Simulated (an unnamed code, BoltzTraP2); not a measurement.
**Carriers in RbAgBr2 (invented, started as CuAu-ordered zincblende)**

Wanted: the gap, valleys, effective masses and constant-relaxation-time transport of RbAgBr2 (invented, started as CuAu-ordered zincblende).

Main program and level: unnamed code; DFT PBE, scalar-relativistic, plane waves, PAW.

## 1. Starting point

The structure is tetragonal, space group P-4m2 (No. 115). Conventional cell: a = 4.923 Å, b = 4.923 Å, c = 6.963 Å, α = 90.00°, β = 90.00°, γ = 90.00°. Nearest to Rb lie 4 Br at 3.01 Å. Ag has 4 Br at 3.01 Å nearest. Nearest to Br lie 2 Ag at 3.01 Å and 2 Rb at 3.01 Å. Farther neighbours and most contacts between anions are not listed.

## 2. A first look on a coarse mesh

A coarse mesh with broad smearing shows cheaply whether there is a gap and how far the cell is from rest. The later settings follow from it.

input.yaml

```yaml
crystal:
  lattice:
    - [4.92347, 0.0, 0.0]
    - [0.0, 4.92347, 0.0]
    - [0.0, 0.0, 6.96284]
  atoms:
    - { symbol: Rb, position: [0.0, 0.0, 0.0] }
    - { symbol: Ag, position: [0.5, 0.5, 0.5] }
    - { symbol: Br, position: [0.0, 0.5, 0.25] }
    - { symbol: Br, position: [0.5, 0.0, 0.75] }
kpoints:
  mp_grid: { grid: [4, 4, 4] }
hamiltonian:
  xc: pbe
scf:
  occupations: { method: gaussian, width: 0.1 }
output:
  forces: true
  stress: true
  eigenvalues: true
```

Run with:

```console
$ dft run input.yaml --threads 2 --pin off --max-ram 5120MiB --backend cpu --events-out ev --progress --plain --runs-dir out
```

Numbers of over 12 decimals in the logs are rounded to 6 here.

Output:

```text
Engine: dft, x86_64-unknown-linux-gnu
Pseudopotentials: kind: paw
Pseudopotential: Rb, paw, valence charge 9, recommended cutoff 420 eV (normal), Rb.paw
Pseudopotential: Ag, paw, valence charge 19, recommended cutoff 420 eV (normal), Ag.paw
Pseudopotential: Br, paw, valence charge 7, recommended cutoff 420 eV (normal), Br.paw
Functional definition: PBE
  parameter kappa = 0.804
  parameter beta = 0.066725
  exchange = pbe_x(kappa = kappa, mu = beta*pi^2/3)
  correlation = pbe_c(beta = beta)
Crystal: 4 atoms, lattice volume = 168.783 Å³
Basis set: ecut = 420 eV, 3299 PW (Γ), exchange–correlation on 72×72×96 points (8 copies of the dense FFT grid, shifted against one another)
Bands: 26, of which v1, the nominal top of the filled ones, is band 21 counted from 1 (20 counted from 0)
Symmetry: 8 space group operations
Space group: P-4m2 (ITA 115), of the structure as read, at distance tolerance 5.5e-5 Å
k-points: 18 of 64 (time reversal used)
Non-local potential: Rb, projectors of the file, l = 0: 3, l = 1: 2, l = 2: 2
Non-local potential: Ag, projectors of the file, l = 0: 3, l = 1: 2, l = 2: 2, l = 3: 1
Non-local potential: Br, projectors of the file, l = 0: 2, l = 1: 2, l = 2: 2
PAW form: soft (Blöchl's): semilocal exchange-correlation on the pseudo side does not see the compensation charge
PAW one-centre angular grid: Rb, 110 points (default); XC on 64 Gauss nodes
PAW one-centre angular grid: Ag, 590 points (default); XC on 64 Gauss nodes
PAW one-centre angular grid: Br, 110 points (default); XC on 64 Gauss nodes
Initial density: superposition of atomic densities (neutral atoms: chi_scale 0, normalization atom), corrected by the library's trained network
Initial wavefunctions: pseudopotential atomic-orbital guess
Functional: x = pbe(κ = 0.804, μ = 0.219515), c = pbe(β = 0.066725)
SCF iter   1: F=—  HF=-16427.558732 eV  |F-HF|=—  |Δ(HF+E_count)|=         —  Δρ=7.16e-4  dr2=1.07e-3  ethr=1.77e-3  ⟨swp⟩=6.9  Hψ=2213  notcnv=0
preconditioner: auto → Resta (q_TF=auto, 2.164 Å⁻¹)  ε∞=3.6  [insulator: Δε(μ)=2.385 eV  Ē_g=10.085 eV  σ=0.100 eV  W_gap=1.00  n_scr=28 (ndim 8)  ℏωp=16.2 eV  f_vac=0.262  D(μ)=0.00/eV (n_scr^D=0)  ε∞_Penn≈3.6]
SCF iter   2: F=—  HF=-16427.560598 eV  |F-HF|=—  |Δ(HF+E_count)|=   1.87e-3  Δρ=2.90e-4  dr2=2.46e-4  ethr=2.55e-6  ⟨swp⟩=3.1  Hψ=1166  notcnv=0
SCF iter   3: F=—  HF=-16427.560738 eV  |F-HF|=—  |Δ(HF+E_count)|=   1.41e-4  Δρ=1.19e-4  dr2=4.10e-5  ethr=5.86e-7  ⟨swp⟩=2.0  Hψ=650  notcnv=0
automatic band count: iteration 3 solves 25 bands in place of 26: the levels show a gap, and the empty bands left out lie too high to hold charge; the band table lists the bands solved (type scf.n_extra_bands for more)
SCF iter   4: F=—  HF=-16427.560766 eV  |F-HF|=—  |Δ(HF+E_count)|=   2.80e-5  Δρ=4.54e-5  dr2=7.35e-6  ethr=9.77e-8  ⟨swp⟩=2.1  Hψ=644  notcnv=0
SCF iter   5: F=—  HF=-16427.560780 eV  |F-HF|=—  |Δ(HF+E_count)|=   1.34e-5  Δρ=1.71e-5  dr2=6.34e-7  ethr=1.75e-8  ⟨swp⟩=2.1  Hψ=698  notcnv=0
SCF iter   6: F=-16427.560780 eV  HF=-16427.560780 eV  |F-HF|=1.02e-7  |Δ(HF+E_count)|=   5.47e-7  Δρ=6.37e-6  dr2=8.54e-8  ethr=2.38e-10  ⟨swp⟩=7.3  Hψ=2253  notcnv=0
SCF 1 converged in 6 iterations: F = -16427.560780 eV  dr2 = 8.54e-8
  greatest PAW one-centre occupation: 1.000 electrons in one spin orbital (limit 2), on the Ag atom at site 1 (counted from 0), in its partial waves of l = 0
SCF converged after 6 iterations
Free energy (F): -16427.560780 eV
Harris-Foulkes:  -16427.560780 eV  (|F-HF|=1.02e-7)
Internal energy: -16427.560780 eV  (E = F + TS)
E sigma→0 (E₀):  -16427.560780 eV
Fermi energy:    2.329674 eV
--- Per-component energies (eV) ---
  E_band       = -623.090406
  E_kinetic    = 989.320307
  E_local      = -5424.269911  (includes V_loc(G=0)·N_el)
  E_nonlocal   = 398.237715
  E_hartree    = 2233.846262
  E_xc         = -842.918765
  E_vxc        = -576.563801  (∫ρ·V_xc dr)
  E_paw        = -11017.096447  (= ΣΔE_a)
  E_vpaw       = -477.497749  (= ΣTr[D̂ρ^β])
  E_aug_tail   = 0.000316  (compensation charges beyond the density's cutoff)
  E_ewald      = -2764.680258
  E_smearing   = -0.000000  (= −TS)
  E_closure    = -0.000000  (closes the sum)
  Σ components = -16427.560780   (vs F -16427.560780, Δ=0.00e0)
--- Forces (eV/Å), atoms counted from 1 ---
  atom   1  Rb    -0.00000000     0.00000000     0.00000000
  atom   2  Ag    -0.00000000     0.00000000     0.00000000
  atom   3  Br     0.00000000    -0.00000000     1.43505130
  atom   4  Br     0.00000000     0.00000000    -1.43505130
  max |Σ_I F_I| component: 2.22e-16 eV/Å
--- Stress (GPa, compression-positive) ---
        1.097155       0.000000       0.000000
        0.000000       1.097155      -0.000000
        0.000000      -0.000000       0.919286
  P = ⅓ Tr σ = 1.0379 GPa (10.379 kbar)
--- Band table (eV; the first three rows and the last of 18) ---
  k-point 0: bands = [... 17 lower, 0.4547, 0.9194, 1.0134, 1.0134, 3.5261, 6.4524, 7.7946, 8.5944]
  k-point 1: bands = [... 17 lower, 0.3900, 0.8420, 1.0767, 1.0767, 3.8492, 6.2347, 8.1030, 8.3041]
  k-point 2: bands = [... 17 lower, 0.3347, 0.7735, 1.1304, 1.1304, 4.2749, 5.8398, 8.4087, 8.5177]
  k-point 17: bands = [... 17 lower, 0.3137, 0.5420, 0.5420, 0.8052, 5.6317, 7.0254, 7.0254, 8.1185]
```

Wall time 1 s (2 threads of AMD EPYC 9R45, shared host); peak memory 0.41 GiB; 1.9 s of CPU time.

A gap read on the k-mesh alone can miss the band edges.

Numbers from this step:

```yaml
free_energy: -16427.5608 eV
pressure: 1.038 GPa
energy_per_atom: -4106.8902 eV
volume_per_atom: 42.20 Å³
vbm_k: 0, 0, -0.5
cbm_k: 0, 0, 0
gap_on_the_ground_state_mesh: 2.396 eV
direct_gap_on_the_ground_state_mesh: 2.513 eV
```

Force by atom:

```tsv
atom	x (eV/Å)	y (eV/Å)	z (eV/Å)	size
Rb1	0.00	0.00	0.00	0.00
Ag2	0.00	0.00	0.00	0.00
Br3	0.00	0.00	1.44	1.44
Br4	0.00	0.00	-1.44	1.44
```

The cell starts compressed (1.0 GPa), and the mesh shows a gap of 2.40 eV.

## 3. Rough relaxation

The start is far from rest, so a rough relaxation on the coarse mesh comes first.

input.yaml, as its differences from that of step 2:

```diff
@@ -20 +20,6 @@
   eigenvalues: true
+relax:
+  adjacent_minimum: "off"
+  f_tol: 0.05
+  max_steps: 80
+  cell: { stress_tol: 0.5 }
```

Output:

```text
[...]
Crystal: 4 atoms, lattice volume = 168.783 Å³
Basis set: ecut = 420 eV, 3299 PW (Γ), exchange–correlation on 72×72×96 points (8 copies of the dense FFT grid, shifted against one another)
Bands: 26, of which v1, the nominal top of the filled ones, is band 21 counted from 1 (20 counted from 0)
Symmetry: 8 space group operations
[...]
k-points: 18 of 64 (time reversal used)
[...]
SCF iter   1: F=—  HF=-16427.558734 eV  |F-HF|=—  |Δ(HF+E_count)|=         —  Δρ=7.16e-4  dr2=1.07e-3  ethr=1.77e-3  ⟨swp⟩=6.9  Hψ=2213  notcnv=0
[...]
SCF iter   6: F=-16427.560780 eV  HF=-16427.560780 eV  |F-HF|=1.02e-7  |Δ(HF+E_count)|=   5.47e-7  Δρ=6.37e-6  dr2=8.56e-8  ethr=2.38e-10  ⟨swp⟩=10.1  Hψ=2428  notcnv=0
SCF 1 converged in 6 iterations: F = -16427.560780 eV  dr2 = 8.56e-8
[...]
relax step   1: F+E_penalty+E_count = -16427.56078049 eV  Δ(F+E_penalty+E_count) = +0.000e0 eV  max|allowed force component| = 1.435e0 eV/Å  Δτ_max = 0.0000 Å  P = +1.038 GPa  Ω = 168.783 Å³  (6 SCF iters, dr2 threshold 1.00e-7 eV, accepted)
Crystal: 4 atoms, lattice volume = 171.467 Å³
Basis set: ecut = 420 eV, 3347 PW (Γ), exchange–correlation on 72×72×96 points (8 copies of the dense FFT grid, shifted against one another)
[...]
iter 1 solved again at ethr=4.59e-5 eV; its pass at ethr=3.10e-3 eV (dr2=1.93e-2 eV) is discarded
[...]
SCF iter   6: F=-16428.008041 eV  HF=-16428.008040 eV  |F-HF|=3.62e-7  |Δ(HF+E_count)|=   6.26e-6  Δρ=8.12e-6  dr2=1.56e-7  ethr=9.52e-10  ⟨swp⟩=5.8  Hψ=2670  notcnv=0
SCF 2 converged in 6 iterations: F = -16428.008041 eV  dr2 = 1.56e-7
relax step   2: F+E_penalty+E_count = -16428.00804063 eV  Δ(F+E_penalty+E_count) = -4.473e-1 eV  max|allowed force component| = 8.225e-1 eV/Å  Δτ_max = 0.1950 Å  P = +0.041 GPa  Ω = 171.467 Å³  energy of the carried Pulay correction = -2.167e-4 eV  (6 SCF iters, dr2 threshold 4.00e-7 eV, accepted)
Crystal: 4 atoms, lattice volume = 168.972 Å³
Basis set: ecut = 420 eV, 3315 PW (Γ), exchange–correlation on 72×72×96 points (8 copies of the dense FFT grid, shifted against one another)
[...]
SCF iter   6: F=-16428.225714 eV  HF=-16428.225714 eV  |F-HF|=3.08e-7  |Δ(HF+E_count)|=   4.52e-6  Δρ=8.65e-6  dr2=2.01e-7  ethr=9.52e-10  ⟨swp⟩=6.1  Hψ=2664  notcnv=0
SCF 3 converged in 6 iterations: F = -16428.225714 eV  dr2 = 2.01e-7
relax step   3: F+E_penalty+E_count = -16428.22571409 eV  Δ(F+E_penalty+E_count) = -2.177e-1 eV  max|allowed force component| = 2.528e-1 eV/Å  Δτ_max = 0.1966 Å  P = +0.005 GPa  Ω = 168.972 Å³  energy of the carried Pulay correction = -1.541e-5 eV  (6 SCF iters, dr2 threshold 4.00e-7 eV, accepted)
[...]
relax step   4: F+E_penalty+E_count = -16428.24578728 eV  Δ(F+E_penalty+E_count) = -2.007e-2 eV  max|allowed force component| = 2.054e-2 eV/Å  Δτ_max = 0.0879 Å  P = +0.183 GPa  Ω = 167.787 Å³  energy of the carried Pulay correction = +8.191e-5 eV  (6 SCF iters, dr2 threshold 4.00e-7 eV, accepted)
[...]
SCF iter   1: F=—  HF=-16428.245704 eV  |F-HF|=—  |Δ(HF+E_count)|=         —  Δρ=1.45e-5  dr2=9.46e-8  ethr=2.88e-7  ⟨swp⟩=4.0  Hψ=3697  notcnv=0
eigensolver tolerance schedule: the retry pair's looser diagonalisation over-reported the residual by 1278.88 of it (diagonalisation noise at 0.14 of the residual, at the tolerance the schedule requests for it); recorded, not acted on — ethr = c·dr2/N_el stays at c = 1.0e-1
[...]
SCF iter   2: F=—  HF=-16428.245706 eV  |F-HF|=—  |Δ(HF+E_count)|=   1.39e-6  Δρ=7.32e-6  dr2=3.04e-8  ethr=2.25e-10  ⟨swp⟩=3.2  Hψ=1104  notcnv=0
[...]
SCF iter   4: F=-16428.245706 eV  HF=-16428.245706 eV  |F-HF|=1.95e-9  |Δ(HF+E_count)|=   5.27e-9  Δρ=6.19e-7  dr2=8.80e-10  ethr=9.52e-12  ⟨swp⟩=7.0  Hψ=2048  notcnv=0
SCF 5 converged in 4 iterations: F = -16428.245706 eV  dr2 = 8.80e-10
relax step   5: F+E_penalty+E_count = -16428.24570587 eV  Δ(F+E_penalty+E_count) = +8.141e-5 eV  max|allowed force component| = 2.058e-2 eV/Å  Δτ_max = 0.0000 Å  P = +0.183 GPa  Ω = 167.787 Å³  stress off target by 2.67e-1 GPa  SCF on the basis re-selected at this cell (its energy is not comparable with the rows above)  (4 SCF iters)
basis re-selected at this cell: Δ(F+E_penalty+E_count) = +8.141e-5 eV, ΔP = -0.000 GPa vs the last step (what re-selecting the basis moved, of the pressure what is left beyond the Pulay correction that the steps carried, after the strain that the cell walked since its last selection, with what the two solves' SCF thresholds leave and, on support functions, any second-order correction that the steps lacked; it is no m [...]
SCF converged after 4 iterations
Free energy (F): -16428.245706 eV
[...]
Internal energy: -16428.245706 eV  (E = F + TS)
E sigma→0 (E₀):  -16428.245706 eV
Fermi energy:    2.942445 eV
[...]
--- Forces (eV/Å), atoms counted from 1 ---
  atom   1  Rb     0.00000000     0.00000000     0.00000000
  atom   2  Ag     0.00000000     0.00000000     0.00000000
  atom   3  Br     0.00000000     0.00000000    -0.02057892
  atom   4  Br     0.00000000     0.00000000     0.02057892
  max |Σ_I F_I| component: 1.42e-16 eV/Å
--- Stress (GPa, compression-positive) ---
        0.266654      -0.000000       0.000000
       -0.000000       0.266654       0.000000
        0.000000       0.000000       0.015426
  P = ⅓ Tr σ = 0.1829 GPa (1.829 kbar)
--- Band table (eV; the first three rows and the last of 18) ---
  k-point 0: bands = [... 17 lower, 0.6799, 1.7375, 1.7375, 1.7460, 4.0584, 6.4207, 7.5161, 7.9055, ... 1 higher]
  k-point 1: bands = [... 17 lower, 0.6828, 1.6447, 1.7614, 1.7614, 4.4279, 6.3263, 7.4991, 8.0201, ... 1 higher]
  k-point 2: bands = [... 17 lower, 0.6858, 1.5573, 1.7847, 1.7847, 4.9712, 5.8989, 7.7637, 8.2330, ... 1 higher]
  k-point 17: bands = [... 17 lower, 0.4559, 0.6536, 1.2153, 1.3061, 7.3581, 7.3581, 7.3966, 7.6792, ... 1 higher]
--- Relaxed structure (4 steps of the walk, 4 accepted, 1 SCFs on fresh bases) ---
  F+E_penalty+E_count = -16428.24570587 eV   max|allowed force component| = 2.058e-2 eV/Å   (the final SCF, on the basis selected at the relaxed cell)
  cell:  # Å, volume = 167.7869 Å³
    - [4.886044, 0, -4.398911878776491e-18]
    - [0, 4.886044, 0]
    - [-6.221002582735371e-18, 0, 7.028189]
  atoms:
    - { symbol: Rb, position: [0, 0, 0] }
    - { symbol: Ag, position: [0.5, 0.5, 0.500000] }
    - { symbol: Br, position: [-2.7030829304781442e-18, 0.5, 0.318864] }
    - { symbol: Br, position: [0.5, 0, 0.681136] }
```

The job ended after 6 s (2 threads; peak memory 0.48 GiB; 12 s of CPU time).

The steps of the relaxation:

```tsv
step	energy less that of the first step (eV)	largest force component (eV/Å)	pressure (GPa)	volume (Å³)
1	0.0000	1.4351	1.04	168.78
2	-0.4473	0.8225	0.04	171.47
3	-0.6649	0.2528	0.01	168.97
4	-0.6850	0.0205	0.18	167.79
5*	-0.6849	0.0206	0.18	167.79
```

Relaxation steps marked * repeat the geometry before them on a plane-wave basis chosen anew for their cell, so energy and pressure can jump there.

The run keeps the 8 symmetry operations that it works with, so distortions that break them were not tested.

```tsv
conventional cell, symmetrised	before	after	change
a (Å)	4.923	4.886	-0.8 %
b (Å)	4.923	4.886	-0.8 %
c (Å)	6.963	7.028	+0.9 %
volume (Å³/atom)	42.20	41.95	-0.6 %
```

The atoms that moved most (Å, as changes of fractional coordinates times the final cell):

```tsv
atom	dx	dy	dz	length
Br3	0.000	0.000	0.484	0.484
Br4	0.000	0.000	-0.484	0.484
```

This step gave:

```yaml
free_energy: -16428.2457 eV
pressure: 0.1829 GPa
energy_per_atom: -4107.0614 eV
volume_per_atom: 41.95 Å³
vbm_k: 0, 0.25, 0
gap_on_the_ground_state_mesh: 2.239 eV
direct_gap_on_the_ground_state_mesh: 2.312 eV
```

The relaxation ends with a largest force component of 0.021 eV/Å and a pressure of 0.18 GPa.

## 4. Relaxing the structure, k-mesh 6×6×4, smearing width 0.02 eV

Band edges move by tens of meV for each per cent of volume, so cell and ions are relaxed before anything is read from the bands.

input.yaml

```yaml
crystal:
  lattice:
    - [4.8860438308, 0.0, 0.0]
    - [0.0, 4.8860438308, 0.0]
    - [0.0, 0.0, 7.0281894066]
  atoms:
    - { symbol: Rb, position: [0.0, 0.0, 0.0] }
    - { symbol: Ag, position: [0.5, 0.5, 0.5] }
    - { symbol: Br, position: [0.0, 0.5, 0.3188642801] }
    - { symbol: Br, position: [0.5, 0.0, 0.6811357199] }
kpoints:
  mp_grid: { grid: [6, 6, 4] }
hamiltonian:
  xc: pbe
scf:
  occupations: { method: gaussian, width: 0.02 }
output:
  forces: true
  stress: true
  eigenvalues: true
relax:
  adjacent_minimum: "off"
  f_tol: 0.005
  max_steps: 80
  cell: { stress_tol: 0.05 }
```

Output:

```text
[...]
Crystal: 4 atoms, lattice volume = 167.787 Å³
Basis set: ecut = 420 eV, 3283 PW (Γ), exchange–correlation on 72×72×96 points (8 copies of the dense FFT grid, shifted against one another)
Bands: 26, of which v1, the nominal top of the filled ones, is band 21 counted from 1 (20 counted from 0)
Symmetry: 8 space group operations
[...]
k-points: 30 of 144 (time reversal used)
[...]
--- Relaxed structure (20 steps of the walk, 20 accepted, 2 SCFs on fresh bases) ---
[...]
cell:  # Å, volume = 141.7355 Å³
    - [5.565022, 0, 0]
    - [0, 5.565022, 0.0]
    - [0, 0.0, 4.576621]
  atoms:
    - { symbol: Rb, position: [0, 0, -6.016326863249718e-19] }
    - { symbol: Ag, position: [0.5, 0.5, 0.500000] }
    - { symbol: Br, position: [0, 0.5, 0.500449] }
    - { symbol: Br, position: [0.5, 0, 0.499551] }
[key lines of the parts left out:]
SCF converged after 5 iterations
Free energy (F): -16428.348354 eV
Fermi energy:    4.427976 eV
P = ⅓ Tr σ = 0.0161 GPa (0.161 kbar)
```

Wall time 42 s (2 threads); peak memory 0.54 GiB; 82 s of CPU time.

The steps of the relaxation:

```tsv
step	energy less that of the first step (eV)	largest force component (eV/Å)	pressure (GPa)	volume (Å³)
1	0.0000	0.0209	0.18	167.79
2	-0.0016	0.0023	0.07	168.83
3	-0.0033	0.0104	-0.07	170.25
4	-0.0048	0.0142	-0.13	170.77
5	-0.0072	0.0184	-0.15	170.45
6	-0.0096	0.0180	-0.11	168.98
7	-0.0134	0.0268	-0.07	166.08
8	-0.0203	0.0528	-0.15	163.04
9	-0.0324	0.0754	-0.32	159.38
10	-0.0468	0.0970	-0.52	154.69
11	-0.0696	0.0119	-0.16	150.58
12	-0.0825	0.0615	0.07	142.52
13	-0.0887	0.0311	-0.24	142.70
14	-0.0920	0.0029	-0.02	143.41
15	-0.0939	0.0071	0.01	141.98
16	-0.0945	0.0048	0.02	141.16
17	-0.0947	0.0028	0.01	141.28
18	-0.0948	0.0007	0.00	141.53
19	-0.0948	0.0001	0.00	141.51
20*	-0.1005	0.0001	0.10	141.51
21	-0.1008	0.0002	0.02	141.74
22*	-0.1008	0.0002	0.02	141.74
```

Relaxation steps marked * repeat the geometry before them on a plane-wave basis chosen anew for their cell, so energy and pressure can jump there.

The run keeps the 8 symmetry operations that it works with, so distortions that break them were not tested.

```tsv
cell as run	before	after	change
a (Å)	4.886	5.565	+13.9 %
b (Å)	4.886	5.565	+13.9 %
c (Å)	7.028	4.577	-34.9 %
volume (Å³/atom)	41.95	35.43	-15.5 %
```

The atoms that moved most (Å, as changes of fractional coordinates times the final cell):

```tsv
atom	dx	dy	dz	length
Br4	0.000	0.000	-0.831	0.831
Br3	0.000	0.000	0.831	0.831
```

This step gave:

```
free energy                         : -16428.3484 eV
pressure                            : 0.01614 GPa
energy per atom                     : -4107.0871 eV
volume per atom                     : 35.43 Å³
VBM k                               : -0.5, -0.5, -0.5
gap on the ground-state mesh        : 0.1897 eV
direct gap on the ground-state mesh : 2.113 eV
```

The relaxation ends with a largest force component of 1.7e-4 eV/Å and a pressure of 0.02 GPa.

## 5. Relaxation, k-mesh 6×6×8, smearing width 0.01 eV

This relaxation starts from the cell in which the run before ended, with a plane-wave basis chosen for that cell.

input.yaml

```yaml
crystal:
  lattice:
    - [5.5650222216, 0.0, 0.0]
    - [0.0, 5.5650222216, 0.0]
    - [0.0, 0.0, 4.5766209777]
  atoms:
    - { symbol: Rb, position: [0.0, 0.0, 0.0] }
    - { symbol: Ag, position: [0.5, 0.5, 0.5] }
    - { symbol: Br, position: [0.0, 0.5, 0.5004490056] }
    - { symbol: Br, position: [0.5, 0.0, 0.4995509944] }
kpoints:
  mp_grid: { grid: [6, 6, 8] }
hamiltonian:
  xc: pbe
scf:
  occupations: { method: gaussian, width: 0.01 }
output:
  forces: true
  stress: true
  eigenvalues: true
  write_density: true
  write_potential: true
  elf: true
  volumetric_format: npy
relax:
  adjacent_minimum: "off"
  f_tol: 0.005
  max_steps: 80
  cell: { stress_tol: 0.05 }
```

Output:

```text
[...]
Crystal: 4 atoms, lattice volume = 141.736 Å³
Basis set: ecut = 420 eV, 2739 PW (Γ), exchange–correlation on 80×80×64 points (8 copies of the dense FFT grid, shifted against one another)
Bands: 26, of which v1, the nominal top of the filled ones, is band 21 counted from 1 (20 counted from 0)
Symmetry: 8 space group operations
[...]
k-points: 50 of 288 (time reversal used)
[...]
--- Relaxed structure (1 steps of the walk, 1 accepted, 1 SCFs on fresh bases) ---
[...]
cell:  # Å, volume = 141.7355 Å³
    - [5.5650222216, 0.0, 0.0]
    - [0.0, 5.5650222216, 0.0]
    - [0.0, 0.0, 4.5766209777]
  atoms:
    - { symbol: Rb, position: [0.0, 0.0, 0.0] }
    - { symbol: Ag, position: [0.500000, 0.500000, 0.500000] }
    - { symbol: Br, position: [0.0, 0.500000, 0.500449] }
    - { symbol: Br, position: [0.500000, 0.0, 0.499551] }
[key lines of the parts left out:]
SCF converged after 6 iterations
Free energy (F): -16428.348572 eV
Fermi energy:    4.427858 eV
P = ⅓ Tr σ = 0.0150 GPa (0.150 kbar)
```

It took 5.9 s on 2 threads; peak memory 0.54 GiB; 12 s of CPU time.

Little changed from the start: no atom moved by 0.005 Å and no cell edge by 0.1 %.

This step gave:

| Quantity | Value |
| --- | --- |
| free energy | -16428.3486 eV |
| pressure | 0.01504 GPa |
| gap on the ground-state mesh | 0.1898 eV |

The value for the gap on the ground-state mesh stays at 0.190 eV, as in step 4 (changed since: k-mesh 6×6×8 and smearing width 0.01 eV).

(Part 1 of 3 ends here.)

[Launcher and loader lines and one remark on files are left out of these logs.]

[Logs are printed without paths, hosts, clocks, repeated set-up lines and the standing remarks that a program may print on its own settings, such as how far it seeks lower states.]

[Hosts, paths, dates, database ids (printed as entryN), source tags and the programs' standing remarks are cut or masked in the printed files.]
